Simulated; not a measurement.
Consider PtCl2 (1T sheet).

The cell holds 3 atoms: 1 Pt and 2 Cl. Its edges and angles: a = 3.621 Å, b = 3.621 Å, c = 30.182 Å, α = 90.0°, β = 90.0°, γ = 120.0°. Vacuum lies along c.

```
Pt Cl
1.0
     2.56077    0.00000   -2.56077
    -2.56077    2.56077    0.00000
    17.42583   17.42583   17.42583
Pt Cl
1 2
Direct
  0.00000 0.00000 0.31792
  0.33333 0.66667 0.36080
  0.66667 0.33333 0.27504
```

The structure was relaxed with LDA. The structure was generated from a model, not taken from a measurement. The runs that relaxed it are not among those shown. The program's search for lower electronic states was switched off, so nothing shows that the state found is the lowest. Spin-orbit coupling is left out unless a run names it. PAW set soft_2, made with PBE.

A constrained-RPA run (non-magnetic LDA; Pt d + anion p, bands v10 to c1, 6×6×1 mesh, medium accuracy) builds 11 functions on bands 8.1 eV wide, with 20.0 electrons in the window. The bare on-site interaction is 15.6 eV and the bare J 0.61 eV.

**Question.** What U and J survive the screening?

On the Pt d shell, U = 6.33 eV (41 % of the bare value), U′ = 5.42 eV, J = 0.45 eV.

The parent state is non-magnetic and the interaction static (zero frequency); U depends on the window and the orbitals, so it belongs to this model alone. Spin-orbit coupling, which is strong for atoms this heavy, is left out. A window that holds the anion p bands defines a model with explicit ligands; its U belongs to that model and is not the U of DFT+U.

The run (SCF and constrained RPA, LDA, PtCl2, 3 atoms, k-mesh 6×6×1, cutoff 420 eV, screening k-mesh 6×6×1) took 4.2 min on 8 threads of Intel Xeon Platinum 8559C (Emerald Rapids), shared host.

[Paths, hosts, dates, memory and timing lines, banners, echoed tables and standing remarks are left out of the program output.]

[Logs are printed without paths, hosts, clocks, repeated set-up lines and the standing remarks that a program may print on its own settings, such as how far it seeks lower states.]

[Runs of the session that timed out or met a known fault of the program may be left out.]

[Hosts, paths, dates, database ids (printed as entryN), source tags and the programs' standing remarks are cut or masked in the printed files.]
